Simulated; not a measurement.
# AlAs (model cell, started as CsCl type): phonons and vibrational spectra, part 2 of 2

How does AlAs (model cell, started as CsCl type) vibrate, and is this structure a minimum?

DFT PBE, scalar-relativistic, plane waves, PAW; PAW set soft_1.

So far. Step 4 (Relaxing to small forces for the phonons): The forces vanish by symmetry and the pressure is 0.006 GPa, within the tolerances set. The cell now holds 17.78 Å³/atom. Step 5 (Zone-centre response): Before it was imposed, the acoustic sum rule was missed by 5.8e-5 eV/Å². Small misses are needed for a sound result but don't prove that mesh and cutoff are converged. The lowest optical mode is real, 121 cm⁻¹. The relaxed cell has a = 3.289 Å (conventional setting).

The structure was built from a prototype and need not be the compound's stable phase.

## Step 6: Response at finite wavevector

Stability and thermal properties need the whole zone. Linear response on a 4×4×4 q mesh gives force constants as far as a supercell of that size would.

Input file input.yaml:

```yaml
crystal:
  lattice:
    - [3.2886624373, 0.0, 0.0]
    - [0.0, 3.2886624373, 0.0]
    - [0.0, 0.0, 3.2886624373]
  atoms:
    - { symbol: Al, position: [0.0, 0.0, 0.0] }
    - { symbol: As, position: [0.5, 0.5, 0.5] }
kpoints:
  mp_grid: { grid: [12, 12, 12] }
hamiltonian:
  xc: pbe
  pseudopotentials: { kind: paw, paw: { folder: soft_1 } }
scf:
  occupations: { method: methfessel_paxton, width: 0.2 }
output:
  eigenvalues: true
phonons:
  method: dfpt
  qmesh: [4, 4, 4]
  temperatures: { t_max: 1000, t_step: 50 }
  qpath:
    path:
      - [[0.0, 0.0, 0.0], [0.0, 0.5, 0.0], [0.5, 0.5, 0.0], [0.0, 0.0, 0.0], [0.5, 0.5, 0.5], [0.0, 0.5, 0.0]]
      - [[0.5, 0.5, 0.5], [0.5, 0.5, 0.0]]
    npoints: 10
```

Command:

```bash
$ dft run input.yaml --threads 4 --pin off --max-ram 10240MiB --backend cpu --events-out ev --progress --plain --runs-dir out
```

Numbers of over 12 decimals in the logs are rounded to 6 here.

Output:

```text
[...]
Crystal: 2 atoms, lattice volume = 35.568 Å³
Basis set: ecut = 420 eV, 739 PW (Γ), exchange–correlation on 48×48×48 points (8 copies of the dense FFT grid, shifted against one another)
Bands: 13, of which v1, the nominal top of the filled ones, is band 9 counted from 1 (8 counted from 0)
Symmetry: 48 space group operations
k-points: 84 of 1728
[...]
SCF iter   1: F=—  HF=-5393.396591 eV  |F-HF|=—  |Δ(HF+E_count)|=         —  Δρ=1.84e-2  dr2=1.13e-1  ethr=3.10e-3  ⟨swp⟩=5.1  Hψ=12709  notcnv=0  defer=1
[...]
SCF iter   8: F=-5393.366774 eV  HF=-5393.366774 eV  |F-HF|=9.09e-13  |Δ(HF+E_count)|=  5.23e-10  S|Δr|=    0.00e0  Δρ=1.75e-7  dr2=6.16e-12  ethr=1.00e-12  ⟨swp⟩=8.5  Hψ=8086  notcnv=0
SCF 1 converged in 8 iterations: F = -5393.366774 eV  dr2 = 6.16e-12
[...]
SCF iter   1: F=—  HF=-5393.366774 eV  |F-HF|=—  |Δ(HF+E_count)|=         —  Δρ=2.95e-7  dr2=1.54e-11  ethr=4.64e-8  ⟨swp⟩=3.0  Hψ=8750  notcnv=0
eigensolver tolerance schedule: the retry pair's looser diagonalisation over-reported the residual by 541816.47 of it (diagonalisation noise at an unbounded share of the residual, at the tolerance the schedule requests for it); recorded, not acted on — ethr = c·dr2/N_el stays at c = 1.0e-1
[...]
SCF iter   2: F=—  HF=-5393.366774 eV  |F-HF|=—  |Δ(HF+E_count)|=   8.62e-8  S|Δr|=    0.00e0  Δρ=2.16e-7  dr2=2.78e-11  ethr=1.00e-12  ⟨swp⟩=2.9  Hψ=2201  notcnv=0
SCF iter   3: F=-5393.366774 eV  HF=-5393.366774 eV  |F-HF|=1.82e-12  |Δ(HF+E_count)|=  7.28e-12  S|Δr|=    0.00e0  Δρ=1.13e-7  dr2=5.86e-12  ethr=1.00e-12  ⟨swp⟩=2.0  Hψ=3117  notcnv=0
SCF 2 converged in 3 iterations: F = -5393.366774 eV  dr2 = 5.86e-12
phonons: the bands overlap, so this run is a metal and interpolates without the dipole-dipole term. If the crystal is really an insulator or semiconductor, its LO-TO splitting is missing
NSCF: frozen V_eff on 84 k-points
[...]
DFPT response loops at q = (0, 0, 0) (fractional): preconditioner auto → Kerker (q_TF=auto, 2.436 Å⁻¹) (partly filled bands, converged f_vac=0.000); β = 1.00, the filter's whole step (`scf.mixing.beta` (0.50) is not read by the response loops under this deck's `scf.mixing.preconditioner`; to damp them name `kerker` or `kerker_dos`, under which they read `scf.mixing.beta`, and type it under 1.00, their step now; both keys bind the ground state too); Broyden in place of MSR1
[...]
SCF converged after 8 iterations
[...]
Free energy (F): -5393.366774 eV
[...]
Internal energy: -5393.365349 eV  (E = F + TS)
E sigma→0 (E₀):  -5393.366418 eV
Entropy (-TS):   -0.001425 eV (-0.712 meV/atom)
Fermi energy:    10.069525 eV
[...]
--- Band table (eV; the first three rows and the last of 84) ---
  k-point 0: bands = [... 5 lower, -3.7836, 9.2892, 9.2892, 9.2892, 9.4619, 13.4018, 13.4018, 20.5074, ... 4 higher]
  k-point 1: bands = [... 5 lower, -3.7009, 7.8698, 9.3663, 9.3663, 10.3325, 13.4948, 14.1909, 19.9259, ... 4 higher]
  k-point 2: bands = [... 5 lower, -3.4570, 6.2069, 9.5925, 9.5925, 10.8792, 13.7738, 15.9629, 18.7072, ... 4 higher]
  k-point 83: bands = [... 5 lower, 1.2469, 6.6055, 6.6055, 6.6055, 9.3300, 9.3300, 9.3300, 9.9330, ... 4 higher]
--- Phonons (Γ-DFPT): 2 representative perturbations + reference (Σ response iterations 6) ---
  ASR residual: 7.461e-5 → 0.000e0 eV/Å²; symmetrization residual: 2.512e-6 eV/Å²
  ASR residual per site (eV/Å²): 1.34e-5 7.46e-5
  Γ frequencies (cm⁻¹): 0.00 0.00 0.00 121.07 121.07 121.07
--- Phonons (arbitrary-q DFPT): 10 irreducible q on the 4×4×4 mesh ---
  q = [0.0000, 0.0000, 0.0000] (star 1, of the zone-centre solve; hermiticity 4.70e-6, symmetrization 4.77e-11): -0.00 -0.00 -0.00 121.07 121.07 121.07
  q = [0.0000, 0.0000, 0.2500] (star 6, 4 solved perturbations in 1848 linear systems a pass and spin channel, the states on 588 of 1728 k-point pairs; hermiticity 3.03e-6, symmetrization 6.13e-12): -24.73 -24.73 79.07 110.33 110.33 132.02
[...]
q = [0.0000, 0.2500, -0.5000] (star 12, 6 solved perturbations on 588 of 1728 k-point pairs; hermiticity 6.69e-7, symmetrization 1.46e-13): -118.30 -52.89 77.04 86.30 142.74 163.82
[...]
sum rule: each row above includes the acoustic sum rule's correction from the zone centre's row sums; it moved no ω² by more than (0.52 cm⁻¹)²
  mesh force constants: q→R imaginary residual 3.25e-18; ASR residual 7.461e-5 → 0.000e0 eV/Å²; symmetrization residual 1.332e-15 eV/Å²
  interpolated dispersion: 62 rows × 6 modes
  density of states and harmonic sums: on the 20×20×20 q-mesh, interpolated from the force constants of a 4×4×4 supercell (no non-analytic term)
  largest difference from the sums on the solved wave vectors: F 2.54e-3 eV, S 6.10e-6 and C_V 3.55e-6 eV/K
  zero-point energy: 0.031417 eV/cell   skipped modes (ω ≤ 0): 354, of them read as no rigid motion or as one in doubt: 351 (1.302e0 modes/cell left out, lowest -159.40 cm⁻¹)   left out of the sums: 2.17e-1 of the cell's modes: C_V's classical limit lies that fraction below 3 k_B per atom; for a crystal, a wire or a layer, F and S can be off by more, and a phonons.interpolated_qmesh denser along its periods is the remedy for the sampling
```

It took 2 min on 4 threads of Intel Xeon Platinum 8488C (Sapphire Rapids), shared host; peak memory 1.5 GiB.

This step gave:

```yaml
sum_rule_residual_before_enforcement: 7.46e-5 eV/Å²
lowest_frequency_on_the_path: -159.4 cm⁻¹
highest_frequency_on_the_path_or_at_a_solved_wavevector: 186.8 cm⁻¹
lowest_mode_on_the_q_mesh_acoustic_modes_at_gamma_apart: -159.4 cm⁻¹
```

Frequencies (cm⁻¹) solved at each irreducible wavevector; negative means imaginary. Frequencies by wavevector, by row:

```tsv
q in reciprocal lattice units	star	mode 1	mode 2	mode 3	mode 4	mode 5	mode 6
0 0 0	1	0	0	0	121.1	121.1	121.1
0 0 0.25	6	-24.7	-24.7	79.1	110.3	110.3	132
0 0 -0.5	3	-66.4	-66.4	102	118.1	118.1	159.4
0 0.25 0.25	12	-25.7	19.8	42	103.3	142.4	152.6
0 0.25 -0.5	12	-118.3	-52.9	77	86.3	142.7	163.8
0 -0.5 -0.5	3	-159.4	38.6	64.6	64.6	158.7	158.7
0.25 0.25 0.25	8	-119	31.9	31.9	129.6	129.6	145
0.25 0.25 -0.5	12	-75.5	42.4	66.7	133.1	148.8	172.4
0.25 -0.5 -0.5	6	-84.4	80.6	80.6	127.1	156.6	156.6
-0.5 -0.5 -0.5	1	121.8	121.8	121.8	186.8	186.8	186.8
```

Interpolated from a 4×4×4 q mesh. Phonon branches along the path, in cm⁻¹:

```tsv
point	branch 1	branch 2	branch 3	branch 4	branch 5	branch 6
Γ	0	0	0	121	121	121
halfway	-25	-25	79	110	110	132
X	-66	-66	102	118	118	159
halfway	-118	-53	77	86	143	164
M	-159	39	65	65	159	159
halfway	-26	20	42	103	142	153
Γ	0	0	0	121	121	121
halfway	-119	32	32	130	130	145
R	122	122	122	187	187	187
halfway	-76	42	67	133	149	172
X	-66	-66	102	118	118	159
jump to R	122	122	122	187	187	187
halfway	-84	81	81	127	157	157
M	-159	39	65	65	159	159
```

The phonon branches as a text plot (rows in cm⁻¹):

```
    180 |                                    *****   *    *
    165 |       *************               *    **** **** **
    151 |     **    *** ******          ****      ***       *****
    136 |   **    **         **      ****          ****
    122 |***   ***             *********      ***     *****  *
    107 |  ****** *          ***             *  **       * *
     93 |    **  ***       **               *    **     *   *
     79 |   *      **     *                *      **   *   * **
     64 |            *****                  *      ****       ***
     50 |  *          * ***** ***    **  **       *             *
     35 | *          * *  *  ***   **  **           *
     21 |*                   *****
      6 |***                     ***
     -8 |
    -22 |   *              ***                       *      *
    -37 |    *      *
    -51 |     *                                    *  *
    -66 |      *****                 **    *           ***
    -80 |                  **                       *  *     *
    -94 |         *                                  **
   -109 |          *      *            * **
   -123 |                               *
   -138 |           **   *                                    *
   -152 |             ***                                      **
         Γ      X      M          Γ            R        X|R     M
```

Tetrahedra on a 20×20×20 mesh, mean over bins of 5 cm-1. Interpolated from a 4×4×4 q mesh. The phonon density of states by wavenumber; read off at these points:

wavenumber (cm⁻¹), phonon density of states (1/cm⁻¹/cell) and a bar:
```
     -158     0.0006 
     -142     0.0029 #
     -122     0.0047 ##
     -108     0.0121 #####
      -92     0.0162 #######
      -78     0.0091 ####
      -58     0.0118 #####
      -42     0.0095 ####
      -28     0.0072 ###
       -8     0.0056 ##
        8     0.0063 ###
       22     0.0085 ####
       38     0.0216 ##########
       58     0.0374 #################
       62     0.0406 ##################
       72     0.0242 ###########
       88     0.0164 #######
      108     0.0234 ##########
      112     0.0449 ####################
      122     0.0353 ################
      138     0.0323 ##############
      152     0.0517 #######################
      162     0.0675 ##############################
      172     0.0088 ####
      188     0.0001
```

The partial phonon density of states has structure finer than the step of the table below, so its rows give means over 10 cm⁻¹, whole bins alone (the curve runs from -168 to 200 cm⁻¹). Peaks (cm⁻¹: height): Al 114.7: 0.0367, 161.1: 0.0619; As -96.2: 0.0162, -61.4: 0.0129, -38.2: 0.0138, -22.0: 0.00925, 61.4: 0.0273, 126.3: 0.00902.

Phonopy on the run's constants, 17x17x17 mesh, Gaussian sigma 2.6 cm-1. Interpolated from a 4×4×4 q mesh. Partial phonon density of states against wavenumber; means over each step; values in 1/cm⁻¹/cell:

```tsv
wavenumber (cm⁻¹)	Al	As
-160	0	5.5e-4
-150	0	0.00208
-140	3.0e-7	0.00329
-130	9.2e-6	0.00397
-120	4.5e-5	0.00572
-110	2.0e-4	0.0103
-100	3.3e-4	0.0140
-90	3.7e-4	0.0140
-80	2.6e-4	0.0102
-70	1.9e-4	0.00856
-60	3.4e-4	0.0126
-50	3.3e-4	0.00984
-40	3.7e-4	0.0115
-30	4.1e-4	0.00694
-20	4.7e-4	0.00816
-10	1.9e-4	0.00308
0	9.4e-5	0.00107
10	7.3e-4	0.00587
20	8.7e-4	0.00659
30	0.00145	0.0133
40	0.00340	0.0183
50	0.00629	0.0212
60	0.0110	0.0253
70	0.00776	0.0203
80	0.00628	0.0135
90	0.00678	0.00936
100	0.0108	0.00603
110	0.0279	0.00504
120	0.0322	0.00671
130	0.0296	0.00743
140	0.0295	0.00492
150	0.0402	0.00508
160	0.0558	0.00440
170	0.0228	9.1e-4
180	0.00279	1.7e-5
190	2.7e-4	0
```

Second derivatives of the energy by pair, one row for each kind of neighbour of each atom listed. Each entry sums the pair over the periodic images of the supercell that the q mesh stands for, and in a polar crystal it holds the long-range dipole part too. Force constants by pair, by row:

```tsv
atom	neighbour	distance (Å)	third of the trace (eV/Å²)	along the pair's line (eV/Å²)
Al1	itself	0	1.738	–
Al1	As	2.848	-0.0668	-0.4613
Al1	Al	3.289	-0.1096	-0.3872
Al1	Al	4.651	0.028	0.0351
Al1	As	5.454	-0.0204	-0.051
Al1	Al	5.696	-0.0551	-0.1569
Al1	Al	6.577	-0.0196	0.0101
Al1	As	7.167	0.0027	0.0031
Al1	Al	7.354	-6.00e-4	0.0069
As2	itself	0	0.2616	–
As2	Al	2.848	-0.0668	-0.4613
As2	As	3.289	-0.0399	-1.024
As2	As	4.651	0.1577	0.5143
As2	Al	5.454	-0.0204	-0.051
As2	As	5.696	-0.0845	-0.094
As2	As	6.577	0.0976	0.3603
As2	Al	7.167	0.0027	0.0031
As2	As	7.354	-0.0379	0.0036
```

Symmetry leaves 10 wavevectors to solve. The lowest mode among them, the acoustic zeros apart, lies at q = (0, -0.5, -0.5) and is imaginary, 159.4i cm⁻¹, so the energy falls along it.

## Step 7: Summary of results

| Item | Value |
| --- | --- |
| space group after relaxation (within 0.01 Å) | Pm-3m |
| volume per atom | 17.8 Å³ |
| electronic character | no gap on this mesh |
| highest optical mode at the zone centre (no LO-TO term) | 121 cm⁻¹ |
| lowest optical zone-centre mode | 121 cm⁻¹ |
| lowest mode on the q mesh (acoustic modes at Γ apart) | -159 cm⁻¹ |
| highest frequency on the path or at a solved wavevector | 187 cm⁻¹ |
| imaginary modes on the 4×4×4 q mesh | yes |

**Reading.** Modes are clearly imaginary (beyond 10i cm⁻¹) at 8 of the 10 irreducible wavevectors, most at q = (0, -0.5, -0.5) (159.4i cm⁻¹), so this structure is not a minimum of the energy. The optical modes at Γ form one degenerate level at 121 cm⁻¹. The highest mode in this list at Γ, 121.1 cm⁻¹, is mostly motion of Al (74 % of the kinetic energy). With no gap, or one that is small against the smearing, the frequencies hang on the k mesh and the smearing, most of all near Kohn anomalies. The starting cell was built on a prototype and not taken from a measurement, so the phase need not exist. These are harmonic frequencies at zero temperature: anharmonic shifts, linewidths and thermal expansion are left out.

[Logs are printed without paths, hosts, clocks, repeated set-up lines and the standing remarks that a program may print on its own settings, such as how far it seeks lower states.]

[Hosts, paths, dates, database ids (printed as entryN), source tags and the programs' standing remarks are cut or masked in the printed files.]
